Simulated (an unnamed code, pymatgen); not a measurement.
# Powder pattern of GaAs₂Pb

Space group R3m (no. 160), a = 4.1631 Å, c = 22.6648 Å.

| site | atom | x | y | z |
| --- | --- | --- | --- | --- |
| 3a | Pb | 2/3 | 1/3 | 0.3315 |
| 3a | As | 1/3 | 2/3 | 0.0570 |
| 3a | As | 2/3 | 1/3 | 0.1978 |
| 3a | Ga | 1/3 | 2/3 | 0.1657 |

A made-up structure: cell and coordinates come from a r2SCAN relaxation of a made-up starting structure.

Give the powder pattern for Mo Kα (mean) X-rays, λ = 0.71073 Å, 2θ from 0° to 25° (lines of intensity 1 or more; isotropic B of 0.27 Å² (Pb), 0.3 Å² (As) and 0.39 Å² (Ga)).

```
2θ (°)   d (Å)      I     hkl
 5.392  7.5549   18.5     003
10.796  3.7775   33.7     006
11.456  3.5605   15.2     101
11.874  3.4356  100.0     012
13.418  3.0418   12.2     104
14.470  2.8217   17.9     015
16.224  2.5183    2.1     009
16.966  2.4090   16.6     107
18.359  2.2276   50.0     018
19.660  2.0815   48.7     110
20.400  2.0068    5.5     113
21.346  1.9188   21.4  1 0 10
21.690  1.8887    2.6  0 0 12
22.481  1.8231   30.2     116
22.812  1.7970    2.8     021
23.029  1.7803   17.4     202
23.878  1.7178    2.8     024
24.497  1.6751    4.4     205
```

The strongest lines are 012 at 11.87°, 018 at 18.36° and 110 at 19.66°. Calculated with pymatgen: kinematic powder X-ray diffraction, neutral independent atoms without anomalous dispersion, Lorentz-polarisation factor of an unpolarised beam without monochromator. In this Laue class inequivalent planes fall at the same angle; a line is named by one strong member, which may differ between radiations.

Intensity goes as |F|² × multiplicity × Lorentz-polarisation factor, with F = Σ f exp(−B s²) × Σ exp 2πi(hx + ky + lz) over the elements, s = sin θ/λ (f in electrons):

| hkl | s (Å⁻¹) | Pb: f·T × phase sum | As: f·T × phase sum | Ga: f·T × phase sum | abs F | m | LP | I |
| --- | --- | --- | --- | --- | --- | --- | --- | --- |
| 012 | 0.146 | 73.60 × (3.00-0.07i) | 28.32 × (0.18-5.92i) | 26.74 × (3.00-0.04i) | 351.8 | 6 | 184.0 | 100.0 |
| 101 | 0.140 | 74.04 × (3.00-0.03i) | 28.55 × (-0.34-0.35i) | 26.95 × (-3.00+0.02i) | 132.1 | 6 | 197.8 | 15.2 |
| 110 | 0.240 | 65.28 × (3.00) | 24.31 × (6.00) | 22.97 × (3.00) | 410.6 | 6 | 65.7 | 48.7 |

For 012, |F| is 75 % of what all atoms in phase would give; for 101 it is 28 %.

Give the powder pattern for neutrons of λ = 2.52 Å, 2θ from 10° to 90° (lines of intensity 0.5 or more; isotropic B of 0.43 Å² (Pb), 0.56 Å² (As) and 0.44 Å² (Ga)).

```csv
2θ (°),d (Å),I,hkl
19.201,7.5549,1.3,003
38.970,3.7775,30.5,006
41.449,3.5605,0.6,101
43.030,3.4356,100.0,012
48.942,3.0418,3.4,104
53.045,2.8217,6.5,015
60.044,2.5183,2.7,009
63.074,2.4090,9.2,107
68.892,2.2276,72.0,018
74.504,2.0815,78.8,110
77.788,2.0068,0.7,113
82.090,1.9188,34.0,1 0 10
83.689,1.8887,2.5,0 0 12
87.441,1.8231,52.7,116
89.553,1.7889,4.8,0 1 11
```

The strongest lines are 012 at 43.03°, 110 at 74.50° and 018 at 68.89°. Calculated with pymatgen: kinematic powder neutron diffraction, constant wavelength, bound coherent scattering lengths of natural elements, Lorentz factor 1/(sin² θ cos θ), nuclear scattering alone. In this Laue class inequivalent planes fall at the same angle; a line is named by one strong member, which may differ between radiations.

Scattering powers: Pb Z = 82, b = 9.405 fm, As Z = 33, b = 6.58 fm and Ga Z = 31, b = 7.288 fm.

Run times and hardware (GaAs2Pb), all on 4 threads of Arm Neoverse V1, shared host:

| program | run | level | atoms | k-mesh | cutoff | wall time |
| --- | --- | --- | --- | --- | --- | --- |
| pymatgen | X-ray powder pattern | – | – | – | – | 1.5 s |
| pymatgen | neutron powder pattern | – | – | – | – | 1.5 s |
| unnamed code | cell relaxation | r2SCAN | 4 | 7×7×7 | 500 eV | 82 s |

[Logs are printed without paths, hosts, clocks, repeated set-up lines and the standing remarks that a program may print on its own settings, such as how far it seeks lower states.]

[A formula made up here can match a known compound.]
